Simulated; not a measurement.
# Blue phosphorene bilayer (AA) in a perpendicular field, part 2 of 3

Aim: how the blue phosphorene bilayer (AA) screens a field along its normal, and what the field does to its bands. A positive field points along +c.

Plane-wave DFT, LDA, built-in PAW.

So far. Step 2 (Relaxation): The lattice constant a goes from 3.280 to 3.221 Å.

## 3. Atoms held, field 0

A sawtooth potential applies the field, turning back in the middle of the vacuum. With the dipole correction the typed value is the field outside the slab. The induced dipole is small, so the SCF threshold is tight.

The cell differs from the one that the last finished run ended in (c 35.160 → 23.609 Å).

input.yaml

```yaml
crystal:
  lattice:
    - [3.2210051392, 0.0, 0.0]
    - [-1.6105025696, 2.7894722763, 0.0]
    - [0.0, 0.0, 23.608858291]
  atoms:
    - { symbol: P, position: [0.6666666667, 0.3333333333, 0.3812128435] }
    - { symbol: P, position: [0.3333333333, 0.6666666667, 0.4337780011] }
    - { symbol: P, position: [0.6666666667, 0.3333333333, 0.5662219989] }
    - { symbol: P, position: [0.3333333333, 0.6666666667, 0.6187871565] }
kpoints:
  mp_grid: { grid: [18, 18, 1] }
  band_path:
    path: [[0, 0, 0], [0.5, 0, 0], [0.33333333, 0.33333333, 0], [0, 0, 0]]
    npoints: 16
hamiltonian:
  xc: lda
scf:
  occupations: { method: fermi_dirac, width: 0.05 }
  convergence: { dr2_threshold: 1.0e-10 }
efield:
  axis: 3
  dipole_correction: true
  ramp_position: 0.97
  ramp_width: 0.06
  amplitude: 0
output:
  dos: { projected: true, e_range: [-6, 5] }
  bader: true
  write_potential: true
  write_density: true
  volumetric_format: npy
  elf: true
```

On the command line:

```bash
$ dft run input.yaml --threads 2 --pin off --max-ram 3072MiB --backend cpu --events-out ev --progress --plain --runs-dir out
```

Numbers of over 12 decimals in the logs are rounded to 6 here.

The log of the run:

```text
[...]
Crystal: 4 atoms, lattice volume = 212.123 Å³
Basis set: ecut = 420 eV, 4231 PW (Γ)
Bands: 14, of which v1, the nominal top of the filled ones, is band 10 counted from 1 (9 counted from 0)
Symmetry: 6 space group operations
k-points: 37 of 324 (time reversal used)
[...]
SCF iter   1: F=—  HF=-2903.489186 eV  |F-HF|=—  |Δ(HF+E_count)|=         —  Δρ=3.14e-3  dr2=3.86e-2  ethr=1.77e-3  p=0.000 e·Å  D=1.28e-14 V/Å  ΔV_dip=-0.00 eV  dr2_dipole=1.38e-11  V_vac-E_F(+/−)=5.02/5.02 eV  ⟨swp⟩=10.3  Hψ=4811  notcnv=0
efield: sawtooth ramp at fractional position 0.9700 (set: `efield.ramp_position`, or a place that a band, a saddle search or an elastic batch's reference lends), width 0.0600; the density the first Hamiltonian is built on has a dipole p = 0.000 e·Å; the dipole correction subtracts the counter field D = 1.28e-14 V/Å, which shifts the + side's vacuum level by -0.00 eV against the − side's; the planar-averaged density in the ramp window peaks in size at 2.0e-6 e/Å³
[...]
SCF iter   2: F=—  HF=-2903.506367 eV  |F-HF|=—  |Δ(HF+E_count)|=   1.72e-2  Δρ=3.20e-3  dr2=1.64e-1  ethr=1.93e-4  p=-0.000 e·Å  D=-2.43e-6 V/Å  ΔV_dip=0.00 eV  dr2_dipole=4.79e-10  V_vac-E_F(+/−)=5.41/5.41 eV  ⟨swp⟩=4.4  Hψ=1412  notcnv=0  recentre
[...]
SCF iter  11: F=-2903.485373 eV  HF=-2903.485373 eV  |F-HF|=2.91e-11  |Δ(HF+E_count)|=  1.05e-11  Δρ=7.82e-8  dr2=3.09e-11  ethr=1.00e-12  p=0.000 e·Å  D=3.17e-7 V/Å  ΔV_dip=-0.00 eV  dr2_dipole=1.25e-12  V_vac-E_F(+/−)=5.25/5.25 eV  ⟨swp⟩=4.2  Hψ=2019  notcnv=0
SCF 1 converged in 11 iterations: F = -2903.485373 eV  dr2 = 3.09e-11
[...]
NSCF: frozen V_eff on 49 k-points
efield: sawtooth ramp at fractional position 0.9700 (kept from the solve that this one continues, or follows in the run), width 0.0600; the density the first Hamiltonian is built on has a dipole p = 0.000 e·Å; the dipole correction subtracts the counter field D = 3.17e-7 V/Å, which shifts the + side's vacuum level by -0.00 eV against the − side's; the planar-averaged density in the ramp window peaks in size at 1.3e-8 e/Å³
[...]
SCF converged after 11 iterations
Free energy (F): -2903.485373 eV
[...]
Internal energy: -2903.485350 eV  (E = F + TS)
E sigma→0 (E₀):  -2903.485361 eV
Entropy (-TS):   -0.000023 eV (-0.006 meV/atom)
Fermi energy:    -0.783904 eV
Dipole field:    D = -0.000001 V/Å  (p = -0.000001 e·Å, saw-weighted, corrected)
Work function:   Φ+ = 5.2480 eV   Φ− = 5.2479 eV
Levels:          The Fermi level and band energies are counted from a zero that moves with the ramp; work functions are not
[...]
--- Band table (eV; the first three rows and the last of 37) ---
  k-point 0: bands = [... 6 lower, -1.9393, -1.8866, -1.8866, -1.3972, 2.1015, 2.1015, 2.1291, 2.1291]
  k-point 1: bands = [... 6 lower, -2.3440, -2.0668, -2.0121, -1.3647, 1.9591, 1.9897, 2.2655, 2.2867]
  k-point 2: bands = [... 6 lower, -3.0613, -2.3859, -2.3270, -1.3061, 1.5573, 1.6144, 2.6511, 2.6944]
  k-point 36: bands = [... 6 lower, -4.0700, -4.0700, -3.3813, -3.3813, -0.4489, 0.4669, 2.9067, 2.9067]
--- Bader charges: 4 sites ---
  site symbol  charge [e]  shift [e]
     0      P     -0.0008     0.0000
     1      P      0.0008     0.0000
     2      P      0.0008     0.0000
     3      P     -0.0008     0.0000
  estimated error of the sums over rays = 2.0e-4 e
```

Elapsed: 48 s, on 2 threads of Arm Neoverse N1, shared host; peak memory 0.42 GiB.

This step gave:

- dipole along the normal: -1.34e-6 e·Å
- gap along the path: 0.7952 eV
- smallest direct gap along the path: 1.612 eV
- ionisation energy, upper face: 5.708 eV
- electron affinity, upper face: 4.913 eV
- gap, the smaller of path and mesh: 0.7939 eV

Running mean over a fixed 2.5 Å (it still follows the layers) of the planar mean; the ramp of the sawtooth is left out. The electron's electrostatic potential energy less the Fermi level by z:

```
z (Å)  electron's electrostatic potential energy less the Fermi level (eV)
  3.0                                                                 5.25
  3.5                                                                 5.25
  4.0                                                                 5.25
  4.5                                                                 5.25
  5.0                                                                 5.24
  5.5                                                                 5.24
  6.0                                                                 5.20
  6.5                                                                 5.04
  7.0                                                                 4.39
  7.5                                                                 2.17
  8.0                                                                -1.40
  8.5                                                                -4.61
  9.0                                                                -7.98
  9.5                                                                -10.4
 10.0                                                                -9.46
 10.5                                                                -6.23
 11.0                                                                -3.26
 11.5                                                               -0.656
 12.0                                                               -0.313
 12.5                                                                -2.66
 13.0                                                                -5.51
 13.5                                                                -8.83
 14.0                                                                -10.6
 14.5                                                                -8.69
 15.0                                                                -5.30
 15.5                                                                -2.15
 16.0                                                                 1.44
 16.5                                                                 4.10
 17.0                                                                 4.96
 17.5                                                                 5.18
 18.0                                                                 5.23
 18.5                                                                 5.24
 19.0                                                                 5.25
 19.5                                                                 5.25
 20.0                                                                 5.25
 20.5                                                                 5.25
```

The density of states has structure finer than the step of the table below, so its rows give means over 0.2 eV, whole bins alone (the curve runs from -6 to 2.3 eV). Peaks (eV: height): -4.95: 3.83, -2.20: 5.26, -1.95: 4.76, -1.62: 6.03, -0.49: 4.49, 1.91: 3.95, 1.99: 3.95.

The density of states by energy, zero at the Fermi level of the run, which the smearing sets inside the gap; means over each step:

```
energy (eV)  density of states (states/eV a cell)
       -5.8                                  1.34
       -5.6                                  2.39
       -5.4                                  2.17
       -5.2                                  1.77
       -5.0                                  3.41
       -4.8                                  2.37
       -4.6                                  1.59
       -4.4                                  2.08
       -4.2                                  2.48
       -4.0                                  2.04
       -3.8                                  2.07
       -3.6                                  2.83
       -3.4                                  2.53
       -3.2                                  1.71
       -3.0                                  1.42
       -2.8                                  2.35
       -2.6                                  1.78
       -2.4                                  1.90
       -2.2                                  3.40
       -2.0                                  3.09
       -1.8                                  3.31
       -1.6                                  4.03
       -1.4                                  1.18
       -1.2                                 0.787
       -1.0                                 0.548
       -0.8                                 0.628
       -0.6                                  1.66
       -0.4                                 0.656
       -0.2                                     0
        0.0                                     0
        0.2                                     0
        0.4                                 0.192
        0.6                                 0.855
        0.8                                  1.12
        1.0                                  1.39
        1.2                                  1.83
        1.4                                  2.32
        1.6                                  2.83
        1.8                                  2.81
        2.0                                  3.14
        2.2                                  2.26
```

Projected DOS per atom over height of the atomic layer and energy from the Fermi level. Layers: P P P P from below.

Values in states/eV, 22 rows by 4 columns, each cell a mean:
```
0.60 0.58 0.58 0.60
0.63 0.61 0.61 0.63
0.48 0.48 0.48 0.48
0.29 0.28 0.28 0.29
0.17 0.16 0.16 0.17
0.00 0.00 0.00 0.00
0.00 0.00 0.00 0.00
0.34 0.39 0.39 0.34
0.13 0.16 0.16 0.13
0.22 0.23 0.23 0.22
0.97 0.81 0.81 0.97
0.85 0.73 0.73 0.85
0.51 0.51 0.51 0.51
0.45 0.52 0.52 0.45
0.44 0.41 0.41 0.44
0.68 0.64 0.64 0.68
0.51 0.50 0.50 0.51
0.55 0.55 0.55 0.55
0.48 0.48 0.48 0.48
0.68 0.66 0.66 0.68
0.48 0.59 0.59 0.48
0.29 0.34 0.34 0.29
```
Columns: height of the atomic layer (Å) from 9 to 14.6 (not evenly spaced); rows upwards: energy from the Fermi level (eV) from -5.96 to 2.23.

The electronic bands at the labelled points (eV, zero at the Fermi level of the run, which the smearing sets inside the gap):

```
  point  band 7  band 8  band 9  band 10  band 11  band 12  band 13  band 14
      Γ   -1.16   -1.10   -1.10    -0.61     2.89     2.89     2.91     2.91
halfway   -2.59   -2.52   -1.79    -0.62     1.04     1.32     3.72     4.07
      M   -3.44   -3.37   -2.96    -2.33     0.68     0.83     1.85     2.97
halfway   -4.12   -3.39   -2.86    -2.24     1.51     1.75     2.94     3.40
      K   -3.29   -3.29   -2.60    -2.60     0.34     1.25     3.69     3.69
halfway   -3.99   -3.90   -1.63    -0.70     2.33     2.63     2.94     3.41
      Γ   -1.16   -1.10   -1.10    -0.61     2.89     2.89     2.91     2.91
```

Electrostatic potential energy in the ca plane at fractional y = 0.333, with atoms of P within 0.2 Å of it. With pseudopotentials it is smooth inside the atoms' cores, unlike the true potential.

Values in eV, 5 rows by 16 columns, each cell a mean:
```
  4   4   4   4  -2 -32  -8   1   2 -21 -21   0   3   4   4   4
  4   4   4   4  -8 -56 -19   2   2 -42 -41   0   4   4   4   4
  4   4   4   4  -2 -33  -9   1   2 -22 -22  -1   3   4   4   4
  4   4   4   4   3  -2  -6  -2   3   0  -4  -6   3   4   4   4
  4   4   4   4   3  -2  -6  -2   3   0  -4  -6   3   4   4   4
```
Columns run along c (16.0 Å, from fractional 0.15 to 0.83 of the cell; values clipped at the 3rd and 97th percentile), rows up along a (3.2 Å). Atoms in or near the plane, at fractional coordinates: P at (0.38, 0.67), P at (0.57, 0.67).

ELF in the ca plane at fractional y = 0.333, with atoms of P within 0.2 Å of it. It is the smooth field of the valence electrons, not physical close to the nuclei.

Values, 5 rows by 16 columns, each cell a mean:
```
0.00 0.00 0.03 0.43 0.87 0.66 0.62 0.24 0.36 0.77 0.66 0.39 0.14 0.02 0.00 0.00
0.00 0.00 0.07 0.67 0.96 0.19 0.41 0.08 0.53 0.56 0.29 0.21 0.02 0.01 0.00 0.00
0.00 0.00 0.03 0.45 0.88 0.64 0.62 0.24 0.37 0.76 0.65 0.39 0.15 0.02 0.00 0.00
0.00 0.00 0.00 0.06 0.28 0.45 0.63 0.63 0.14 0.37 0.58 0.67 0.55 0.11 0.01 0.00
0.00 0.00 0.00 0.05 0.25 0.43 0.63 0.64 0.13 0.34 0.57 0.68 0.56 0.11 0.01 0.00
```
Columns run along c (16.0 Å, from fractional 0.15 to 0.83 of the cell), rows up along a (3.2 Å). Atoms in or near the plane, at fractional coordinates: P at (0.38, 0.67), P at (0.57, 0.67).

Valence density in the ca plane at fractional y = 0.333, with atoms of P within 0.2 Å of it. It is the smooth field of the valence electrons, not physical close to the nuclei.

Ten even steps from '0' (0.00 e/Å³) to '9' (0.72 e/Å³), each cell a mean:
```
00000000000025788643110124788753100000000000
00000000000149758742100148858842100000000000
00000000000259516741000159615742100000000000
00000000000148869742100148868842100000000000
00000000000024678653210124678753210000000000
00000000000001245554310001245554310000000000
00000000000001124555310001124555310000000000
00000000000012345554210011345554310000000000
```
Columns run along c (16.0 Å, from fractional 0.15 to 0.83 of the cell), rows up along a (3.2 Å). Atoms in or near the plane, at fractional coordinates: P at (0.38, 0.67), P at (0.57, 0.67).

The gap is 0.79 eV, with the valence edge 5.71 eV and the conduction edge 4.91 eV under the upper vacuum level.

## 4. Single point, field 0.1 V/Å

input.yaml, as its differences from that of step 3:

```diff
@@ -25,6 +25,4 @@
   ramp_width: 0.06
-  amplitude: 0
+  amplitude: 0.1
 output:
-  dos: { projected: true, e_range: [-6, 5] }
-  bader: true
   write_potential: true
@@ -32,2 +30 @@
   volumetric_format: npy
-  elf: true
```

The log of the run:

```text
[...]
Crystal: 4 atoms, lattice volume = 212.123 Å³
Basis set: ecut = 420 eV, 4231 PW (Γ)
Bands: 14, of which v1, the nominal top of the filled ones, is band 10 counted from 1 (9 counted from 0)
Symmetry: 6 space group operations
k-points: 37 of 324 (time reversal used)
[...]
--- Band table (eV; the first three rows and the last of 37) ---
  k-point 0: bands = [... 6 lower, -1.9522, -1.8748, -1.8748, -1.3973, 2.0830, 2.0830, 2.1464, 2.1464]
  k-point 1: bands = [... 6 lower, -2.3330, -2.0794, -2.0006, -1.3648, 1.9414, 2.0063, 2.2451, 2.3060]
  k-point 2: bands = [... 6 lower, -3.0618, -2.3979, -2.3161, -1.3062, 1.5447, 1.6258, 2.6363, 2.7081]
  k-point 36: bands = [... 6 lower, -4.0719, -4.0717, -3.3900, -3.3712, -0.4504, 0.4673, 2.8987, 2.9122]
[key lines of the parts left out:]
SCF converged after 13 iterations
Free energy (F): -2903.487265 eV
Fermi energy:    -0.784727 eV
Dipole field:    D = 0.032290 V/Å  (p = 0.037853 e·Å, saw-weighted, corrected)
```

Wall time 21 s (2 threads); peak memory 0.4 GiB.

The dipole is 0.0379 e·Å, and the gap 0.792 eV.

## 5. Atoms held, field -0.1 V/Å

input.yaml, as its differences from that of step 4:

```diff
@@ -25,3 +25,3 @@
   ramp_width: 0.06
-  amplitude: 0.1
+  amplitude: -0.1
 output:
```

The log of the run:

```text
[...]
Crystal: 4 atoms, lattice volume = 212.123 Å³
Basis set: ecut = 420 eV, 4231 PW (Γ)
Bands: 14, of which v1, the nominal top of the filled ones, is band 10 counted from 1 (9 counted from 0)
Symmetry: 6 space group operations
k-points: 37 of 324 (time reversal used)
[...]
--- Band table (eV; the first three rows and the last of 37) ---
  k-point 0: bands = [... 6 lower, -1.9522, -1.8748, -1.8748, -1.3973, 2.0830, 2.0830, 2.1464, 2.1464]
  k-point 1: bands = [... 6 lower, -2.3330, -2.0794, -2.0006, -1.3648, 1.9414, 2.0063, 2.2451, 2.3060]
  k-point 2: bands = [... 6 lower, -3.0618, -2.3979, -2.3161, -1.3062, 1.5447, 1.6258, 2.6363, 2.7081]
  k-point 36: bands = [... 6 lower, -4.0719, -4.0717, -3.3900, -3.3712, -0.4504, 0.4673, 2.8986, 2.9122]
[key lines of the parts left out:]
SCF converged after 13 iterations
Free energy (F): -2903.487265 eV
Fermi energy:    -0.784728 eV
Dipole field:    D = -0.032290 V/Å  (p = -0.037853 e·Å, saw-weighted, corrected)
```

Elapsed: 26 s, on 2 threads; peak memory 0.4 GiB.

The dipole is -0.0379 e·Å, and the gap 0.792 eV.

## 6. Atoms held, field 0.5 V/Å

input.yaml, as its differences from that of step 5:

```diff
@@ -25,3 +25,3 @@
   ramp_width: 0.06
-  amplitude: -0.1
+  amplitude: 0.5
 output:
```

The log of the run:

```text
[...]
Crystal: 4 atoms, lattice volume = 212.123 Å³
Basis set: ecut = 420 eV, 4231 PW (Γ)
Bands: 14, of which v1, the nominal top of the filled ones, is band 10 counted from 1 (9 counted from 0)
Symmetry: 6 space group operations
k-points: 37 of 324 (time reversal used)
[...]
--- Band table (eV; the first three rows and the last of 37) ---
  k-point 0: bands = [... 6 lower, -2.0708, -1.7846, -1.7846, -1.3999, 1.9583, 1.9583, 2.0441, 2.2431]
  k-point 1: bands = [... 6 lower, -2.2434, -2.1975, -1.9108, -1.3675, 1.8158, 2.1016, 2.1194, 2.3952]
  k-point 2: bands = [... 6 lower, -3.0709, -2.5150, -2.2274, -1.3080, 1.4244, 1.7161, 2.5146, 2.6140]
  k-point 36: bands = [... 6 lower, -4.1162, -4.1119, -3.4112, -3.3211, -0.4868, 0.4756, 2.8415, 2.9080]
[key lines of the parts left out:]
SCF converged after 11 iterations
Free energy (F): -2903.532738 eV
Fermi energy:    -0.804452 eV
Dipole field:    D = 0.161812 V/Å  (p = 0.189687 e·Å, saw-weighted, corrected)
```

It took 21 s on 2 threads; peak memory 0.41 GiB; 36 s of CPU time.

The dipole is 0.190 e·Å, and the gap 0.756 eV.

## 7. Single point, field -0.3 V/Å

input.yaml, as its differences from that of step 6:

```diff
@@ -25,4 +25,6 @@
   ramp_width: 0.06
-  amplitude: 0.5
+  amplitude: -0.3
 output:
+  dos: { projected: true, e_range: [-6, 5] }
+  bader: true
   write_potential: true
@@ -30 +32,2 @@
   volumetric_format: npy
+  elf: true
```

The log of the run:

```text
[...]
Crystal: 4 atoms, lattice volume = 212.123 Å³
Basis set: ecut = 420 eV, 4231 PW (Γ)
Bands: 14, of which v1, the nominal top of the filled ones, is band 10 counted from 1 (9 counted from 0)
Symmetry: 6 space group operations
k-points: 37 of 324 (time reversal used)
[...]
k-point 2: bands = [... 6 lower, -3.0653, -2.4515, -2.2718, -1.3066, 1.4895, 1.6712, 2.5793, 2.7559]
  k-point 36: bands = [... 6 lower, -4.0868, -4.0855, -3.4031, -3.3476, -0.4627, 0.4703, 2.8750, 2.9153]
--- Bader charges: 4 sites ---
  site symbol  charge [e]  shift [e]
     0      P      0.0168     0.0000
     1      P     -0.0089     0.0000
     2      P      0.0104     0.0001
     3      P     -0.0183     0.0001
  estimated error of the sums over rays = 2.9e-4 e
[key lines of the parts left out:]
SCF converged after 13 iterations
Free energy (F): -2903.502411 eV
Fermi energy:    -0.791300 eV
Dipole field:    D = -0.096941 V/Å  (p = -0.113641 e·Å, saw-weighted, corrected)
```

It took 54 s on 2 threads; peak memory 0.41 GiB; 97 s of CPU time.

The dipole is -0.114 e·Å, and the gap 0.780 eV.

[end of part 2 of 3]

[Logs are printed without paths, hosts, clocks, repeated set-up lines and the standing remarks that a program may print on its own settings, such as how far it seeks lower states.]

[Hosts, paths, dates, database ids (printed as entryN), source tags and the programs' standing remarks are cut or masked in the printed files.]

[Maps of the electrostatic potential energy from the program leave out the sawtooth potential of an applied field or a dipole correction, so their vacuum need not be flat; planar profiles and work functions include it.]
